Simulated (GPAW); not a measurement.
Te2W (2H monolayer), treated twice.

The cell holds 3 atoms: 1 W and 2 Te. Its edges and angles: a = 3.549 Å, b = 3.549 Å, c = 14.900 Å, α = 90.0°, β = 90.0°, γ = 120.0°. Vacuum lies along c.

```xyz
3
Lattice="3.5489 0.0000 0.0000 -1.7745 3.0734 0.0000 0.0000 0.0000 14.9000" Properties=species:S:1:pos:R:3
W     0.0000    2.0490    7.4500
Te    1.7745    1.0245    9.2631
Te    1.7745    1.0245    5.6369
```

The structure was relaxed with PBE. The runs that relaxed it are not among those shown. Spin-orbit coupling is left out unless a run names it.

The first (GPAW, one-shot HSE06 on PBE, PAW, 9×9×1 mesh, static) moved the gap on the mesh from 1.08 eV to 1.50 eV.

**Question.** What gap does the second give (GPAW, G0W0 on PBE, PAW, 9×9×1 mesh, 122 bands, screening to 48 eV, full frequency, Hilbert transform)?

1.78 eV, that is +0.29 eV from the first. The hybrid holds a fixed share of exchange, while G0W0 computes the screening of this system.

These stock PAW sets were not made for GW; the filled d or f shell of Te and W lies in the frozen core, which bears on start and correction.

In the G0W0 run levels were corrected at 2 k points alone, so a gap called «on the mesh» is the least over those, and an edge elsewhere would be missed.

Measured cost of this study's runs, whether or not they are used above (GPAW, Te2W, 3 atoms, cutoff 450 eV), all on 8 MPI ranks of Intel Xeon Platinum 8375C at 2.90GHz (Ice Lake), shared host:

| run | level | k-mesh | bands | screening cutoff | frequencies | wall time |
| --- | --- | --- | --- | --- | --- | --- |
| SCF | PBE | 12×12×1 | – | – | – | 16 s |
| states at fixed density | PBE | 9×9×1 | 274 | – | – | 85 s |
| G0W0 | PBE | 9×9×1 | 122 | 48 eV | full frequency | 2.5 min |
| hybrid levels | HSE06 on PBE | 9×9×1 | – | – | – | 8.8 s |

Each time is that of one step. Some steps read the files of earlier runs, which need not all be listed here.

[Paths, hosts, dates, memory and timing lines, banners, echoed tables and standing remarks are left out of the program output.]

[Logs are printed without paths, hosts, clocks, repeated set-up lines and the standing remarks that a program may print on its own settings, such as how far it seeks lower states.]

[Runs of the session that timed out or met a known fault of the program may be left out.]

[Hosts, paths, dates, database ids (printed as entryN), source tags and the programs' standing remarks are cut or masked in the printed files.]
